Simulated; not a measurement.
### The 1T-HfTe2 bilayer (AA) between two gates

The cell holds 6 atoms: 4 Te and 2 Hf. Its edges and angles: a = 3.896 Å, b = 3.896 Å, c = 51.117 Å, α = 90.0°, β = 90.0°, γ = 120.0°. Regions: layer 1: 1T-HfTe2, 3 atoms (2 Te and 1 Hf); layer 2: 1T-HfTe2, 3 atoms (2 Te and 1 Hf). Vacuum lies along c.

```yaml
method: plane-wave DFT, PBE-D3(BJ), built-in PAW (and 1 further level or step)
program: unnamed code
settings_of_one_run: cutoff 420 eV, 24×24×1 k-mesh, Fermi-Dirac occupations, smearing width 0.02585 eV, 2 layers, stack 1T-HfTe2 bilayer (AA), gates two, opposite, displacement field 0, PAW set soft 2, distance from the layer to a gate 5 Å
cost: 9 runs, 26 min in all on 4 threads of Arm Neoverse V1, shared host (the runs of this entry)
notes: The program’s warnings: xc potential rough in thin density. The main runs have no spin polarisation; a magnetic state could lie lower and would change these results. Spin-orbit coupling is left out, which matters for the bands of elements this heavy.
gap_with_uncharged_gates: none
electrostatic_distance_between_the_gates: 7.65 Å
geometric_distance_between_the_gates: 20.2 Å
gap_at_3p62_v_nm: none
```

The stack has no gap, with or without a field of 3.6 V/nm. The layers screen the field: the voltage is that of a vacuum gap 12.6 Å narrower than the real distance.

[Logs are printed without paths, hosts, clocks, repeated set-up lines and the standing remarks that a program may print on its own settings, such as how far it seeks lower states.]

[Hosts, paths, dates, database ids (printed as entryN), source tags and the programs' standing remarks are cut or masked in the printed files.]

[Maps of the electrostatic potential energy from the program leave out the sawtooth potential of an applied field or a dipole correction, so their vacuum need not be flat; planar profiles and work functions include it.]
